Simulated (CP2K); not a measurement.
# Near-edge X-ray absorption of 2-methylthiophene by TDDFT

Aim: the absorption lines of gas-phase 2-methylthiophene (S L₂,₃ edge), atom by atom, and how they depend on functional, basis and the core-level correction.

Calculated with CP2K 2026.2; linear-response TDDFT with core-valence separation, all-electron GAPW.

### Step 1. Starting point

Bond lengths: C1–C2 1.490 Å, C2–C3 1.380 Å, C3–C4 1.425 Å, C4–C5 1.377 Å, C2–S6 1.712 Å, C5–S6 1.710 Å, C1–H7 1.095 Å, C1–H8 1.095 Å, C1–H9 1.095 Å, C3–H10 1.083 Å, C4–H11 1.083 Å, C5–H12 1.081 Å. Angles: C1–C2–C3 128.5°, C1–C2–S6 119.8°, C3–C2–S6 111.6°, C2–C1–H7 110.8°, C2–C1–H8 110.8°, C2–C1–H9 110.9°, H7–C1–H8 108.7°, H7–C1–H9 107.8°, H8–C1–H9 107.8°, C2–C3–C4 112.3°, C2–C3–H10 123.5°, C4–C3–H10 124.3°, C3–C4–C5 112.0°, C3–C4–H11 124.6°.

### Step 2. Relaxing the start structure

The start structure is a rough guess, built from the bonding pattern.

run.inp reads:

```
&GLOBAL
  PROJECT mol
  RUN_TYPE GEO_OPT
  PRINT_LEVEL LOW
  PREFERRED_DIAG_LIBRARY SCALAPACK
&END GLOBAL
&MOTION
  &GEO_OPT
    OPTIMIZER BFGS
    MAX_ITER 60
    MAX_FORCE 6.0E-4
    MAX_DR 6.0E-3
    RMS_DR 3.0E-3
  &END GEO_OPT
&END MOTION
&FORCE_EVAL
  &DFT
    BASIS_SET_FILE_NAME BASIS_MOLOPT_UZH
    POTENTIAL_FILE_NAME POTENTIAL_UZH
    CHARGE 0
    &MGRID
      CUTOFF 320
      REL_CUTOFF 40
    &END MGRID
    &SCF
      EPS_SCF 1.0E-6
      MAX_SCF 60
    &END SCF
    &XC
      &XC_FUNCTIONAL PBE
      &END XC_FUNCTIONAL
    &END XC
  &END DFT
  &SUBSYS
    &CELL
      ABC 13 13 13
      PERIODIC XYZ
    &END CELL
    &TOPOLOGY
      &CENTER_COORDINATES
      &END CENTER_COORDINATES
    &END TOPOLOGY
    &COORD
      C    -1.989200    0.204400    0.017700
      C    -0.500000    0.162000    0.026100
      C     0.330400   -0.921600   -0.176500
      C     1.708600   -0.569300   -0.092200
      C     1.882500    0.770700    0.171700
      S     0.391500    1.595000    0.316200
      H    -2.373800    0.541800    0.985800
      H    -2.354300    0.883200   -0.760000
      H    -2.407500   -0.788000   -0.181000
      H    -0.032000   -1.922900   -0.376300
      H     2.530200   -1.263500   -0.218800
      H     2.813500    1.308200    0.287200
    &END COORD
    &KIND C
      BASIS_SET TZV2P-MOLOPT-PBE-GTH-q4
      POTENTIAL GTH-PBE-q4
    &END KIND
    &KIND S
      BASIS_SET TZV2P-MOLOPT-PBE-GTH-q6
      POTENTIAL GTH-PBE-q6
    &END KIND
    &KIND H
      BASIS_SET TZV2P-MOLOPT-PBE-GTH-q1
      POTENTIAL GTH-PBE-q1
    &END KIND
  &END SUBSYS
&END FORCE_EVAL
```

On the command line:

```
> OMP_NUM_THREADS=2 cp2k.psmp -i run.inp -o run.out
```

Numbers of over 12 decimals in the logs are rounded to 6 here.

What it wrote:

```text
 [... set-up and first SCF ...]
    17 DIIS/Diag.  0.58E-06    1.2     0.00000068       -42.2025283071 -1.44E-12
  *** SCF run converged in    17 steps ***
  Electronic density on regular grids:        -31.9999999999        0.0000000001
  Core density on regular grids:               31.9999999973       -0.0000000027
  Total charge density on r-space grids:       -0.0000000027
  Total charge density g-space grids:          -0.0000000027
  Overlap energy of the core charge distribution:               2.83817e-06
[...]
Total charge density on r-space grids:       -0.0000000026
  Total charge density g-space grids:          -0.0000000026
  Overlap energy of the core charge distribution:               2.61821e-06
  Self energy of the core charge distribution:                -99.269338
  Core Hamiltonian energy:                                     29.174865
  Hartree energy:                                              40.973837
  Exchange-correlation energy:                                -13.082803
  Total energy:                                               -42.203436
 ENERGY| Total FORCE_EVAL ( QS ) energy [hartree]            -42.203436
```

The job ended after 2.8 min (2 threads of Arm Neoverse V2, shared host; peak memory 1.2 GiB).

The optimisation converged. Bond lengths (Å): C1–C2 1.498, C2–C3 1.379, C2–S6 1.733, C3–C4 1.425, C4–C5 1.375, C5–S6 1.721, C–H 1.085 to 1.100.

### Step 3. S L₂,₃ edge, PBEh(45%), aug-cc-pVDZ

One atom of each bonding pattern is excited: S6 (bonded to 2 C).

run.inp reads:

```
&GLOBAL
  PROJECT mol
  RUN_TYPE ENERGY
  PRINT_LEVEL LOW
  PREFERRED_DIAG_LIBRARY SCALAPACK
&END GLOBAL
&FORCE_EVAL
  &DFT
    BASIS_SET_FILE_NAME EMSL_BASIS_SETS
    POTENTIAL_FILE_NAME POTENTIAL
    AUTO_BASIS RI_XAS MEDIUM
    CHARGE 0
    &MGRID
      CUTOFF 300
      REL_CUTOFF 50
      NGRIDS 5
    &END MGRID
    &QS
      METHOD GAPW
    &END QS
    &POISSON
      PERIODIC NONE
      PSOLVER WAVELET
    &END POISSON
    &SCF
      SCF_GUESS ATOMIC
      EPS_SCF 1.0E-07
      MAX_SCF 60
    &END SCF
    &RELATIVISTIC
      METHOD ZORA
      ZORA_TYPE MP
      TRANSFORMATION ATOM
    &END RELATIVISTIC
    &XC
      &XC_FUNCTIONAL
        &HYB_GGA_XC_PBEH
          _BETA 0.45
        &END HYB_GGA_XC_PBEH
      &END XC_FUNCTIONAL
      &HF
        FRACTION 0.45
        &MEMORY
          MAX_MEMORY 6000
        &END MEMORY
      &END HF
    &END XC
    &XAS_TDP
      &DONOR_STATES
        DEFINE_EXCITED BY_INDEX
        ATOM_LIST 6
        STATE_TYPES 2p
        N_SEARCH 10
        LOCALIZE
      &END DONOR_STATES
      TAMM_DANCOFF T
      N_EXCITED 16
      EXCITATIONS RCS_SINGLET
      EXCITATIONS RCS_TRIPLET
      SOC
      GRID S 150 200
      &KERNEL
        RI_REGION 3
        &XC_FUNCTIONAL
          &HYB_GGA_XC_PBEH
            _BETA 0.45
          &END HYB_GGA_XC_PBEH
        &END XC_FUNCTIONAL
        &EXACT_EXCHANGE
          FRACTION 0.45
        &END EXACT_EXCHANGE
      &END KERNEL
    &END XAS_TDP
    &LOCALIZE
    &END LOCALIZE
  &END DFT
  &SUBSYS
    &CELL
      ABC 14 14 14
      PERIODIC NONE
    &END CELL
    &TOPOLOGY
      &CENTER_COORDINATES
      &END CENTER_COORDINATES
    &END TOPOLOGY
    &COORD
      C    -2.005800    0.200098    0.014956
      C    -0.507679    0.177105    0.026890
      C     0.331128   -0.898666   -0.172248
      C     1.714260   -0.565529   -0.089240
      C     1.918208    0.767884    0.175222
      S     0.423295    1.608692    0.319657
      H    -2.421871    0.530116    0.977994
      H    -2.402630    0.870725   -0.761154
      H    -2.387634   -0.808979   -0.187048
      H    -0.042778   -1.901585   -0.373746
      H     2.524273   -1.280194   -0.220215
      H     2.857229    1.300334    0.288933
    &END COORD
    &KIND C
      BASIS_SET aug-cc-pVDZ
      POTENTIAL ALL
    &END KIND
    &KIND S
      BASIS_SET aug-cc-pVDZ
      POTENTIAL ALL
    &END KIND
    &KIND H
      BASIS_SET aug-cc-pVDZ
      POTENTIAL ALL
    &END KIND
  &END SUBSYS
&END FORCE_EVAL
```

What it wrote:

```text
[banner, memory and clock lines left out]
 [... set-up lines ...]
 [... banner ...]
 TOTAL NUMBERS AND MAXIMUM NUMBERS
  Total number of            - Atomic kinds:                                   3
                             - Atoms:                                         12
                             - Shell sets:                                    78
                             - Shells:                                        86
                             - Primitive Cartesian functions:                151
                             - Cartesian basis functions:                    208
                             - Spherical basis functions:                    196
  Maximum angular momentum of the orbital basis functions:                     2
 SCF PARAMETERS         Density guess:                                    ATOMIC
                        max_scf:                                              60
                        max_scf_history:                                       0
                        max_diis:                                              4
                        eps_scf:                                        1.00E-07
                        eps_scf_history:                                0.00E+00
                        eps_diis:                                       1.00E-01
                        eps_eigval:                                     1.00E-05
                        level_shift [a.u.]:                             0.000000
                        Mixing method:                           DIRECT_P_MIXING
                        No outer SCF
 Extrapolation method: initial_guess
 Number of electrons:                                                         52
 Number of occupied orbitals:                                                 26
 Number of molecular orbitals:                                                26
 Number of orbital functions:                                                196
 Number of independent orbital functions:                                    196
 SCF WAVEFUNCTION OPTIMIZATION
  Step     Update method      Time    Convergence         Total energy    Change
     1 P_Mix/Diag. 0.40E+00   16.1     1.71536676      -595.4930643857 -5.95E+02
     2 P_Mix/Diag. 0.40E+00    3.5     1.07336608      -594.5394436445  9.54E-01
     3 P_Mix/Diag. 0.40E+00    3.5     0.67682772      -594.1065737545  4.33E-01
     4 P_Mix/Diag. 0.40E+00    3.5     0.41947174      -593.8992420294  2.07E-01
     5 P_Mix/Diag. 0.40E+00    3.4     0.25670014      -593.7942646350  1.05E-01
     6 P_Mix/Diag. 0.40E+00    3.4     0.15543323      -593.7384736032  5.58E-02
     7 P_Mix/Diag. 0.40E+00    3.4     0.09316790      -593.7076740108  3.08E-02
     8 DIIS/Diag.  0.15E-02    3.4     0.05191585      -593.6901939851  1.75E-02
     9 DIIS/Diag.  0.19E-03    3.4     0.00012817      -593.6654950142  2.47E-02
    10 DIIS/Diag.  0.13E-03    3.4     0.00113465      -593.6654950778 -6.36E-08
    11 DIIS/Diag.  0.11E-03    3.5     0.00056061      -593.6654951909 -1.13E-07
    12 DIIS/Diag.  0.17E-04    3.4     0.00002567      -593.6654952204 -2.95E-08
    13 DIIS/Diag.  0.38E-05    3.5     0.00000555      -593.6654952208 -4.08E-10
    14 DIIS/Diag.  0.16E-05    3.5     0.00000267      -593.6654952209 -5.45E-11
    15 DIIS/Diag.  0.19E-05    3.4     0.00000161      -593.6654952209 -1.02E-12
    16 DIIS/Diag.  0.14E-06    3.4     0.00000037      -593.6654952209 -3.98E-12
    17 DIIS/Diag.  0.16E-06    3.5     0.00000016      -593.6654952209  6.82E-13
    18 DIIS/Diag.  0.31E-07    3.5     0.00000002      -593.6654952209 -2.27E-13
  *** SCF run converged in    18 steps ***
  Electronic density on regular grids:        -35.7341085733       16.2658914267
  Core density on regular grids:               52.0000000000       -0.0000000000
  Hard and soft densities (Lebedev):         -241.2439785803     -224.9780878719
  Total Rho_soft + Rho1_hard - Rho1_soft      -51.9999992817
  Total charge density (r-space):               0.0000007183
  Total Rho_soft + Rho0_soft (g-space):         0.0000008296
  Overlap energy of the core charge distribution:               9.49515e-06
  Self energy of the core charge distribution:               -325.970069
  Core Hamiltonian energy:                                   -263.811664
  Hartree energy:                                             108.541133
  Exchange-correlation energy:                                 -9.638764
  Hartree-Fock Exchange energy:                               -23.875849
  GAPW| Exc from hard and soft atomic rho1:                   -21.215701
  GAPW| local Eh = 1 center integrals:                        -57.694590
  Total energy:                                              -593.665495
  !===========================================================================!
  !                              XAS TDP                                      !
  !    Starting TDDFPT driven X-rays absorption spectroscopy calculations     !
  !===========================================================================!
  # Create and initialize the XAS_TDP environment
 LOCALIZE| The spread relative to a set of orbitals is computed
 LOCALIZE| Orbitals to be localized: Those with index between          1 and       10
 LOCALIZE| Spread defined by the Berry phase operator
 LOCALIZE| Optimal unitary transformation generated by Jacobi algorithm
  XAS_TDP| Reference calculation: Restricted Closed-Shell Kohn-Sham
  XAS_TDP| Tamm-Dancoff Approximation (TDA): On
  XAS_TDP| Transition Dipole Representation: VELOCITY
  XAS_TDP| EPS_PGF_XAS: 1.0E-05 (= EPS_PGF_ORB)
  XAS_TDP| EPS_FILTER: 1.0E-10
  XAS_TDP| Radial Grid(s) Info: Kind,  na,  nr
                                   S, 150, 200
  XAS_TDP| RI Region's Radius:  3.00 Ang
  XAS_TDP| XC Kernel Functional(s) used for the kernel:
 [... set-up lines ...]
  XAS_TDP| Exact Exchange Kernel: Yes
  EXACT_EXCHANGE| Scale: 0.450
  EXACT_EXCHANGE| Potential : Coulomb
  EXACT_EXCHANGE| EPS_SCREENING: 1.0E-08
  XAS_TDP| Overlap matrix occupation:  1.00
  # Localizing core orbitals for better identification
    Spread Functional     sum_in -w_i ln(|z_in|^2)    sum_in w_i(1-|z_in|^2)
                          sum_in w_i(1-|z_in|^2)/n
    Initial Spread (Berry) :                 1.6062682473        1.6027213848
                                             0.1602721385
    Localization by iterative Jacobi rotation
    Localization  for spin   1 converged in   3900 iterations
    Spread Functional     sum_in -w_i ln(|z_in|^2)    sum_in w_i(1-|z_in|^2)
                          sum_in w_i(1-|z_in|^2)/n
    Total Spread (Berry) :                   1.3003290033        1.2983783300
                                             0.1298378330
  # Diagonalize localized MOs wrt the KS matrix in the subspace of each excited
    atom for better donor state identification.
  # Assign the relevant subset of the   10  lowest energy MOs to excited atoms
                    Associated    Associated        Distance to   MO spread (Ang^2)
  Spin  MO index    atom index     atom kind    MO center (Ang)   -w_i ln(|z_ij|^2)
     1         1             6             S          4.865E-06           3.565E-03
     1         7             6             S          1.919E-03           7.643E-02
     1         8             6             S          9.831E-05           6.827E-02
     1         9             6             S          1.824E-03           6.820E-02
     1        10             6             S          3.876E-05           6.809E-02
  # Integrating the xc kernel on the atomic grids ...
      Excited atom, natoms in RI_REGION:
                 6                    7
  # Computing the RI 3-center Coulomb integrals ...
  # Computing the RI 3-center Exchange integrals for batch    1(/   1) of 1 atoms of kind: S
  # Start of calculations for donor state of type 2p for atom   6 of kind S
    The following localized MO(s) have been associated with the donor state(s)
    based on the overlap with the components of a minimal STO basis:
                                             Spin   MO index     overlap(sum)
                                                1          8          1.37597
                                                1          9          1.26117
                                                1         10          1.18337
    The next best overlap for spin 1 is 0.01445 for MO with index    7
    Mulliken population analysis retricted to the associated MO(s) yields:
                                                  Spin  MO index     charge
                                                     1         8      1.004
                                                     1         9      1.002
                                                     1        10      1.000
    Calculations done:
    First singlet XAS excitation energy (eV):                164.808090
    First triplet XAS excitation energy (eV):                164.532268
    First SOC XAS excitation energy (eV):                    164.226318
  !===========================================================================!
  !     End of TDDFPT driven X-rays absorption spectroscopy calculations      !
  !===========================================================================!
 ENERGY| Total FORCE_EVAL ( QS ) energy [hartree]           -593.665495
```

Elapsed: 84 s, on 2 threads; peak memory 2.3 GiB; 2.4 min of CPU time.

196 basis functions. The leading line of an atom is its first one with 35 % of the strongest within 2.5 eV of its lowest line over the strength cut. The first lines with a strength over 0.0003, states within 0.01 eV together:

```
              atom  energy (eV)  states  strength, one atom
S6 (bonded to 2 C)       164.38       1              0.0006
                         164.46       1              0.0003
                         164.48       1              0.0017
                         164.80       1              0.0020
                         165.55       3              0.0014
                         165.89       1              0.0041
                         166.21       1              0.0009
```

Broadened with Gaussians of full width 0.5 eV, alike atoms added (oscillator strength per eV; rows of zeros left out):

```
E (eV)    sum
164.00  0.001
164.25  0.004
164.50  0.006
164.75  0.006
165.00  0.003
165.25  0.002
165.50  0.005
165.75  0.009
166.00  0.013
166.25  0.018
166.50  0.016
166.75  0.008
167.00  0.006
167.25  0.013
167.50  0.015
167.75  0.010
168.00  0.008
168.25  0.009
168.50  0.007
168.75  0.004
169.00  0.004
169.25  0.004
169.50  0.004
169.75  0.003
170.00  0.002
```

### Step 4. GW2X correction, S L₂,₃ edge

Changed: GW2X switched on. The orbitals of the earlier run with this functional and basis are copied in, so most of the SCF is skipped.

Edit run.inp of step 3 so:

```diff
@@ -25,3 +25,3 @@
     &SCF
-      SCF_GUESS ATOMIC
+      SCF_GUESS RESTART
       EPS_SCF 1.0E-07
@@ -72,2 +72,4 @@
       &END KERNEL
+      &GW2X
+      &END GW2X
     &END XAS_TDP
```

What it wrote:

```text
 [... SCF ...]
 Total energy:                                              -593.665495
 [...]
  # Start of calculations for donor state of type 2p for atom   6 of kind S
    The following localized MO(s) have been associated with the donor state(s)
    based on the overlap with the components of a minimal STO basis:
                                             Spin   MO index     overlap(sum)
                                                1          8          1.37597
                                                1          9          1.26117
                                                1         10          1.18337
    The next best overlap for spin 1 is 0.01445 for MO with index    7
    Mulliken population analysis retricted to the associated MO(s) yields:
                                                  Spin  MO index     charge
                                                     1         8      1.004
                                                     1         9      1.002
                                                     1        10      1.000
    - GW2X correction for donor MO with spin  1 and MO index    8:
                             iteration                convergence (eV)
                                     1                        9.192959
                                     2                        1.142512
                                     3                        0.007797
      Final GW2X shift for this donor MO (eV):   2.881354
    - GW2X correction for donor MO with spin  1 and MO index    9:
                             iteration                convergence (eV)
                                     1                        9.200281
[...]
Final GW2X shift for this donor MO (eV):   2.941716
    - GW2X correction for donor MO with spin  1 and MO index   10:
                             iteration                convergence (eV)
[...]
2                        1.158294
                                     3                        0.008039
      Final GW2X shift for this donor MO (eV):   2.943156
    Calculations done:
    First singlet XAS excitation energy (eV):                167.746745
    First triplet XAS excitation energy (eV):                167.443575
    First SOC XAS excitation energy (eV):                    167.143918
    Ionization potentials for XPS (GW2X + SOC):              172.001630
                                                             170.948817
                                                             170.862693
  !===========================================================================!
  !     End of TDDFPT driven X-rays absorption spectroscopy calculations      !
  !===========================================================================!
 ENERGY| Total FORCE_EVAL ( QS ) energy [hartree]           -591.992624
```

Wall time 28 s (2 threads); peak memory 2.4 GiB.

The closing ENERGY line (-591.993 Ha) differs from the SCF total energy (-593.665 Ha); it is printed after the GW2X step and isn't used here.

The lowest line over the strength cut lies at 167.30 eV, against 164.38 eV (PBEh(45%), aug-cc-pVDZ).

Core ionisation energies at this level: S6 170.86/170.95/172.00 eV; the 2p½ level lies 1.10 eV above the 2p3/2 pair.

[end of part 1 of 2]

[Banner, clock and machine lines of the logs are left out without a mark of their own.]

[Logs are printed without paths, hosts, clocks, repeated set-up lines and the standing remarks that a program may print on its own settings, such as how far it seeks lower states.]

[Hosts, paths, dates, database ids (printed as entryN), source tags and the programs' standing remarks are cut or masked in the printed files.]
